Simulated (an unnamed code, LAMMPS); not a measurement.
# A ladder of settings on amorphous Zn25Hg15S40 (80 atoms), part 3 of 3

Aim: see how far forces, energy and pressure of amorphous Zn25Hg15S40 (80 atoms) move when the settings change, and what each change costs. A setting counts as converged where the r.m.s. difference of forces stays under 1 % of the r.m.s. force.

unnamed code; Kohn-Sham DFT, PBE, PAW (set soft_2), plane waves.

The cell: 25 Zn, 15 Hg and 40 S. The quench rate of 3 K/ps far exceeds what a furnace or splat quench reaches. The network of bonds at the start is that of the classical potential that made the cell. Only the Γ point is sampled, in a cell whose shortest periodic width is 12 Å. Spin–orbit coupling is left out.

So far. Step 7 (Functional r2SCAN (500 eV)): Forces differ from the reference by 49 meV/Å r.m.s., 17 % of their size; the pressure by -1.9 GPa. Step 8 (Changed: scf.n_extra_bands = 4 and …): Forces differ from the reference by 21 meV/Å r.m.s., 7.1 % of their size, far over a tolerance of 1 %; the energy by +1.1 meV/atom.

## 10. What the reference run shows

The comparisons rest on this run, so its electronic structure is set out here.

Neighbours are counted within 2.88 Å (S-Zn), 3.02 Å (S-Hg).

Length of the force by element and coordination:

| element | coordination | atoms | mean length of the force (eV/Å) | spread | least | most |
| --- | --- | --- | --- | --- | --- | --- |
| Hg | all | 15 | 0.474 | 0.171 | 0.138 | 0.768 |
| Hg | 3 | 5 | 0.496 | 0.149 | 0.363 | 0.768 |
| Hg | 4 | 10 | 0.464 | 0.180 | 0.138 | 0.718 |
| S | all | 40 | 0.541 | 0.186 | 0.239 | 1.10 |
| S | 3 | 6 | 0.474 | 0.211 | 0.281 | 0.857 |
| S | 4 | 33 | 0.558 | 0.179 | 0.239 | 1.10 |
| S | 5 | 1 | 0.404 | 0 | 0.404 | 0.404 |
| Zn | all | 25 | 0.339 | 0.163 | 0.101 | 0.730 |
| Zn | 3 | 1 | 0.730 | 0 | 0.730 | 0.730 |
| Zn | 4 | 23 | 0.321 | 0.147 | 0.101 | 0.696 |
| Zn | 5 | 1 | 0.380 | 0 | 0.380 | 0.380 |

Intrinsic-atomic-orbital charges by element and coordination:

| element | coordination | atoms | mean charge (e) | spread | least | most |
| --- | --- | --- | --- | --- | --- | --- |
| Hg | all | 15 | 0.964 | 0.0584 | 0.835 | 1.05 |
| Hg | 3 | 5 | 0.912 | 0.0623 | 0.835 | 1.03 |
| Hg | 4 | 10 | 0.990 | 0.0341 | 0.935 | 1.05 |
| S | all | 40 | -1.13 | 0.0895 | -1.26 | -0.913 |
| S | 3 | 6 | -0.982 | 0.0695 | -1.11 | -0.913 |
| S | 4 | 33 | -1.16 | 0.0636 | -1.26 | -0.993 |
| S | 5 | 1 | -1.07 | 0 | -1.07 | -1.07 |
| Zn | all | 25 | 1.23 | 0.0308 | 1.09 | 1.25 |
| Zn | 3 | 1 | 1.09 | 0 | 1.09 | 1.09 |
| Zn | 4 | 23 | 1.23 | 0.0148 | 1.18 | 1.25 |
| Zn | 5 | 1 | 1.23 | 0 | 1.23 | 1.23 |

Bader charges by element and coordination:

| element | coordination | atoms | mean Bader charge (e) | spread | least | most |
| --- | --- | --- | --- | --- | --- | --- |
| Hg | all | 15 | 0.485 | 0.0429 | 0.359 | 0.535 |
| Hg | 3 | 5 | 0.452 | 0.0547 | 0.359 | 0.526 |
| Hg | 4 | 10 | 0.502 | 0.0212 | 0.473 | 0.535 |
| S | all | 40 | -0.733 | 0.108 | -0.889 | -0.487 |
| S | 3 | 6 | -0.614 | 0.0853 | -0.777 | -0.515 |
| S | 4 | 33 | -0.759 | 0.0951 | -0.889 | -0.487 |
| S | 5 | 1 | -0.610 | 0 | -0.610 | -0.610 |
| Zn | all | 25 | 0.882 | 0.0207 | 0.814 | 0.930 |
| Zn | 3 | 1 | 0.814 | 0 | 0.814 | 0.814 |
| Zn | 4 | 23 | 0.883 | 0.0129 | 0.852 | 0.905 |
| Zn | 5 | 1 | 0.930 | 0 | 0.930 | 0.930 |

States in the cell by windows of 1 eV, zero at the Fermi level; the larger projections on atomic orbitals stand beside the total:

| from (eV) | to (eV) | total | Zn d | S p | Hg d | Zn s | S s |
| --- | --- | --- | --- | --- | --- | --- | --- |
| -14 | -13 | 26.2 | 0.4 | 0.2 | 0.5 | 2.8 | 21.1 |
| -13 | -12 | 46.5 | 1.2 | 0.3 | 1.1 | 1.9 | 40.9 |
| -12 | -11 | 7.3 | 0.2 | 0.1 | 0.2 | 0.2 | 6.4 |
| -11 | -9 | 0.0 | 0.0 | 0.0 | 0.0 | 0.0 | 0.0 |
| -9 | -8 | 0.9 | 0.5 | 0.0 | 0.3 | 0.0 | 0.0 |
| -8 | -7 | 110.2 | 47.3 | 11.8 | 48.3 | 1.1 | 0.2 |
| -7 | -6 | 288.2 | 185.8 | 11.7 | 85.6 | 1.5 | 2.0 |
| -6 | -5 | 32.0 | 3.9 | 14.2 | 3.6 | 4.3 | 1.0 |
| -5 | -4 | 36.3 | 2.8 | 20.5 | 2.7 | 4.2 | 1.7 |
| -4 | -3 | 37.4 | 2.0 | 28.0 | 1.7 | 1.9 | 1.4 |
| -3 | -2 | 62.5 | 2.8 | 53.1 | 2.3 | 0.6 | 0.5 |
| -2 | -1 | 54.1 | 2.1 | 46.5 | 2.3 | 0.3 | 0.3 |
| -1 | 0 | 18.3 | 0.4 | 15.1 | 0.5 | 0.4 | 0.5 |
| 0 | 1 | 11.6 | 0.1 | 6.2 | 0.2 | 0.4 | 0.3 |
| 1 | 2 | 18.0 | 0.1 | 6.3 | 0.1 | 1.8 | 0.7 |
| 2 | 3 | 20.1 | 0.0 | 4.8 | 0.1 | 5.9 | 0.9 |
| 3 | 4 | 35.2 | 0.1 | 6.8 | 0.1 | 10.3 | 1.0 |
| 4 | 5 | 38.2 | 0.1 | 3.6 | 0.1 | 4.0 | 0.3 |

The stored curve holds about 720 of the 840 electrons; the rest, give or take the few that broadening carries across the Fermi level, lie in deeper levels below its range.

The levels nearest the highest filled one (over half full), pooled over k-points and spins:

| level less the highest filled one (eV) | occupation |
| --- | --- |
| -0.662 | 2 |
| -0.573 | 2 |
| -0.499 | 2 |
| -0.433 | 2 |
| -0.0273 | 1.72 |
| 0 | 1.56 |
| 0.0937 | 0.704 |
| 0.311 | 0.014 |
| 0.364 | 0.005 |
| 0.661 | 0 |
| 0.85 | 0 |
| 1.01 | 0 |

Electrostatic potential energy in the ac plane at fractional y = 0.073, with atoms of Zn and Hg and S within 0.2 Å of it. With pseudopotentials it is smooth inside the atoms' cores, unlike the true potential.

Ten even steps from '0' (-33 eV) to '9' (11 eV), each cell a mean:
```
6200169999998645899999999999999999
7200279999999999999999999999999999
8755789999999999999999999999999999
9999998889999999999999999999999999
9999998889999999999976678999999999
8999999876689999999730027999999988
4799999631148998888620016999998532
1699999620037852137853358888997200
3788888864478711205888888766787311
8885236898999841127999999755799866
9973115899999987789999999888999999
9997557999999999999999987778999999
9999888899999998899999841015899999
9999988899988888899999600002799999
9999999998522589999999720003899999
9999999997200169999999874458999999
7899999998411379999999999999999876
2699999999877899999999999999998410
0489999998778999998766799999997200
4789999986457999996200279987788532
8988889987668899985000068731137888
9998889999887545787311378612216999
9988899999985010388877899841148999
8644689999985010389999999988899999
```
Columns run along a (12.1 Å; values clipped at the 3rd and 97th percentile), rows up along c (12.1 Å). Atoms in or near the plane, at fractional coordinates: Zn at (0.64, 0.73), Zn at (0.08, 0.96), Zn at (0.97, 0.67), Zn at (0.97, 0.23), Hg at (0.74, 0.42), S at (0.42, 0.03), S at (0.47, 0.63), S at (0.81, 0.10).

Valence density in the ac plane at fractional y = 0.073, with atoms of Zn and Hg and S within 0.2 Å of it. It is the smooth field of the valence electrons, not physical close to the nuclei.

Ten steps, logarithmic in the rise over the least value, from '0' (0 e/Å³) to '9' (25 e/Å³), each cell a mean:
```
2588510000001232210000000000000000
2478411000000111000000000000000001
1222111110000000000000000000000001
1100111111000000000000000000000011
0000011111000000000012210000000011
1000001122210000000147741000000011
3100000246631111211258952100001245
5210001247632233332224431111112489
4211221123311232233111111222211367
1123332110001133332100001222211112
0123333100000012221000001122100000
0012332100000001110000012221000000
0001111100000001110000146653100000
0000011101111111110001368875200000
0000000011233321000000257774100000
0000000012333321000000123431000000
1000000002333321000000001100000122
5200000001222110000000000000001367
6310000001221000001232210000011489
3211110012221000012566421112221245
1112211001221111113677631233332111
0112211000112333212466421232232100
0111110000013323321122111233331000
1233210000012323321000000112210000
```
Columns run along a (12.1 Å), rows up along c (12.1 Å). Atoms in or near the plane, at fractional coordinates: Zn at (0.64, 0.73), Zn at (0.08, 0.96), Zn at (0.97, 0.67), Zn at (0.97, 0.23), Hg at (0.74, 0.42), S at (0.42, 0.03), S at (0.47, 0.63), S at (0.81, 0.10).

Mean intrinsic-atomic-orbital charges: Hg +0.96, S -1.13, Zn +1.23 e. Mean Bader charges: Hg +0.49, S -0.73, Zn +0.88 e. Within 0.4 eV of the Fermi level the largest share is S p (78 % of the projected weight).

## 11. Distances and neighbours

These statistics describe the geometry on which the runs were made.

Density 5.51 g/cm³, 22.30 Å³ an atom.

g(r), total and by pair (bins of 0.2 Å):

| r (Å) | total | S-S | S-Zn | S-Hg | Zn-Zn | Zn-Hg | Hg-Hg |
| --- | --- | --- | --- | --- | --- | --- | --- |
| 2.20 | 0.04 | 0.00 | 0.14 | 0.00 | 0.00 | 0.00 | 0.00 |
| 2.40 | 3.69 | 0.00 | 11.55 | 0.39 | 0.00 | 0.00 | 0.00 |
| 2.60 | 1.60 | 0.00 | 0.65 | 7.27 | 0.00 | 0.27 | 0.00 |
| 2.80 | 0.32 | 0.11 | 0.00 | 1.54 | 0.00 | 0.00 | 0.00 |
| 3.00 | 0.17 | 0.20 | 0.08 | 0.52 | 0.00 | 0.00 | 0.00 |
| 3.20 | 0.34 | 0.51 | 0.00 | 0.45 | 0.00 | 0.18 | 3.04 |
| 3.40 | 0.34 | 0.45 | 0.12 | 0.00 | 0.60 | 0.96 | 0.53 |
| 3.60 | 1.42 | 2.84 | 0.38 | 0.46 | 2.96 | 1.29 | 1.94 |
| 3.80 | 1.68 | 2.83 | 0.64 | 0.40 | 4.39 | 1.80 | 1.71 |
| 4.00 | 1.79 | 2.83 | 0.53 | 0.66 | 3.29 | 3.44 | 1.98 |
| 4.20 | 1.53 | 1.65 | 1.16 | 1.34 | 1.81 | 1.96 | 2.85 |
| 4.40 | 1.15 | 1.06 | 1.39 | 1.11 | 1.06 | 0.98 | 0.65 |
| 4.60 | 0.85 | 0.38 | 1.25 | 1.18 | 0.10 | 0.80 | 1.20 |
| 4.80 | 0.80 | 0.54 | 1.05 | 1.13 | 0.39 | 0.50 | 0.81 |
| 5.00 | 0.78 | 0.46 | 1.11 | 0.95 | 0.36 | 0.61 | 1.01 |
| 5.20 | 0.66 | 0.49 | 0.81 | 1.09 | 0.00 | 0.56 | 0.23 |
| 5.40 | 0.62 | 0.52 | 0.73 | 0.81 | 0.31 | 0.46 | 0.65 |
| 5.60 | 0.90 | 0.45 | 1.71 | 0.68 | 0.51 | 0.48 | 0.60 |
| 5.80 | 1.14 | 0.71 | 1.70 | 1.29 | 0.94 | 0.62 | 0.55 |
| 6.00 | 1.08 | 0.89 | 1.22 | 1.34 | 1.39 | 0.63 | 0.53 |

Bonds by pair of elements; cutoffs follow the first minimum of g(r), held within bounds set by covalent radii, and pairs that aren't listed don't count as bonded:

| pair A-B | cutoff (Å) | bonds | mean length (Å) | spread (Å) | shortest (Å) | B about A | A about B |
| --- | --- | --- | --- | --- | --- | --- | --- |
| S-Zn | 2.88 | 100 | 2.4 | 0.06 | 2.29 | 2.5 | 4 |
| S-Hg | 3.02 | 55 | 2.63 | 0.109 | 2.47 | 1.38 | 3.67 |

How many atoms have how many bonded neighbours:

| element | mean | 3 | 4 | 5 |
| --- | --- | --- | --- | --- |
| Hg | 3.67 | 5 | 10 | 0 |
| S | 3.88 | 6 | 33 | 1 |
| Zn | 4 | 1 | 23 | 1 |

Rings of the network by King's shortest-path rule, up to 12 atoms, one path for each pair of neighbours; H, halogens, alkali and alkaline-earth atoms are left out, and the last column divides by all other atoms, bonded or not:

| ring size (atoms) | rings | per network atom |
| --- | --- | --- |
| 4 | 4 | 0.05 |
| 6 | 127 | 1.59 |
| 8 | 25 | 0.312 |
| 10 | 1 | 0.012 |

First main peaks of g(r), for some of the pairs, lie near 2.4 Å (S-Zn), 2.6 Å (S-Hg), 3.8 Å (Zn-Zn), 4.0 Å (Zn-Hg) and 3.2 Å (Hg-Hg). With the cutoffs above, 67 % of Hg atoms have 4, 82 % of S atoms have 4 and 92 % of Zn atoms have 4 bonded neighbours. Rings of 6 atoms are the most common (81 % of those counted); sizes run from 4 to 10.

The surroundings of S41, which has 5 bonded neighbours where the commonest count for S is 4, nearest first, numbered as they follow in the input and with coordinates relative to it.

| atom | x | y | z | distance (Å) | bonds | intrinsic-atomic-orbital charge (e) | Fx | Fy | Fz (eV/Å) |
| --- | --- | --- | --- | --- | --- | --- | --- | --- | --- |
| S41 | 0.00 | 0.00 | 0.00 | 0.00 | 5 | -1.07 | 0.37 | 0.16 | 0.01 |
| Zn12 | 0.54 | -0.40 | -2.34 | 2.44 | 4 | 1.20 | 0.12 | -0.15 | -0.29 |
| Hg34 | 1.88 | -0.91 | 1.54 | 2.59 | 4 | 1.05 | 0.05 | 0.08 | -0.10 |
| Hg28 | 0.44 | 2.65 | 0.35 | 2.71 | 4 | 0.98 | 0.51 | 0.06 | -0.03 |
| Hg29 | -2.21 | -1.54 | 0.61 | 2.76 | 4 | 0.97 | -0.07 | -0.28 | 0.26 |
| Hg31 | -1.11 | 0.80 | 2.57 | 2.92 | 3 | 0.83 | -0.06 | -0.12 | 0.34 |
| S71 | -1.13 | -3.20 | -1.08 | 3.56 | 4 | -0.99 | -0.23 | -0.32 | -0.38 |
| S43 | -1.81 | 2.92 | -0.95 | 3.56 | 4 | -1.16 | -0.17 | 0.26 | -0.48 |
| Zn23 | -2.86 | 1.00 | -1.93 | 3.59 | 4 | 1.24 | -0.04 | 0.05 | -0.14 |
| S80 | -1.53 | -0.17 | -3.50 | 3.82 | 4 | -1.19 | -0.15 | 0.59 | 0.03 |
| S59 | 0.72 | -2.98 | 2.48 | 3.94 | 3 | -0.92 | 0.06 | -0.39 | 0.27 |
| S42 | 1.42 | -2.66 | -2.64 | 4.01 | 3 | -0.99 | 0.16 | 0.17 | 0.19 |

The column of bonds counts only the pairs S-Zn within 2.88 Å, S-Hg within 3.02 Å; other neighbours, such as metal atoms beside each other in a compound, aren't counted, and periodic images can show an atom twice.

## 12. Outcome

| Quantity | Value |
| --- | --- |
| free energy per atom | -4078.5903 eV/atom |
| pressure | 0.1441 GPa |
| r.m.s. force component | 0.2919 eV/Å |
| wall time of the 6 DFT runs | 6.3 min |

**Reading.** No finished run tests a higher cutoff or a denser k-mesh on its own, so convergence there is open, and in a cell without a clear gap sampling can be the largest error. Of the numerical variants, scf.n_extra_bands = 4 and scf.occupations.width = 0.01 (7.1 %) and cutoff 200 eV (25 %) lie over 1 %. Among the changes of functional, dispersion, potentials or spin set against this reference, functional r2SCAN (500 eV) moves the forces most, by 49 meV/Å r.m.s. (17 %).

Counting bands leaves a spacing of only 0.094 eV (at Γ alone), which the smearing bridges: 3 levels are partly filled by over 2 %, so a gap, if any, is small at this level. With the cutoffs above, 67 % of Hg atoms have 4, 82 % of S atoms have 4 and 92 % of Zn atoms have 4 bonded neighbours.

What to keep in mind: The geometry was minimised with a classical potential after classical dynamics and isn't relaxed at this level: its force components are 0.29 eV/Å r.m.s.

Measured cost of this study's runs, whether or not they are used above (Zn5Hg3S8, 80 atoms), on shared hosts:

| program | run | level | k-mesh | cutoff | hardware | runs | wall time |
| --- | --- | --- | --- | --- | --- | --- | --- |
| unnamed code | SCF and DOS | PBE | 1×1×1 | 420 eV | 8 threads of Intel Xeon Platinum 8259CL at 2.50GHz (Skylake/Cascade Lake) | 2 | 18 s to 2.9 min each |
| unnamed code | SCF and DOS | PBE+D3(BJ) | 1×1×1 | 420 eV | 8 threads of Intel Xeon Platinum 8259CL at 2.50GHz (Skylake/Cascade Lake) | 1 | 22 s |
| unnamed code | SCF and DOS | PBE | 1×1×1 | 1080 eV | 8 threads of Intel Xeon Platinum 8259CL at 2.50GHz (Skylake/Cascade Lake) | 1 | 1.7 min |
| unnamed code | SCF and DOS (altered settings) | PBE | 1×1×1 | 200 eV | 8 threads of Intel Xeon Platinum 8259CL at 2.50GHz (Skylake/Cascade Lake) | 1 | 10 s |
| unnamed code | SCF and DOS | r2SCAN | 1×1×1 | 500 eV | 8 threads of Intel Xeon Platinum 8259CL at 2.50GHz (Skylake/Cascade Lake) | 1 | 58 s |

[Logs are printed without paths, hosts, clocks, repeated set-up lines and the standing remarks that a program may print on its own settings, such as how far it seeks lower states.]

[Hosts, paths, dates, database ids (printed as entryN), source tags and the programs' standing remarks are cut or masked in the printed files.]
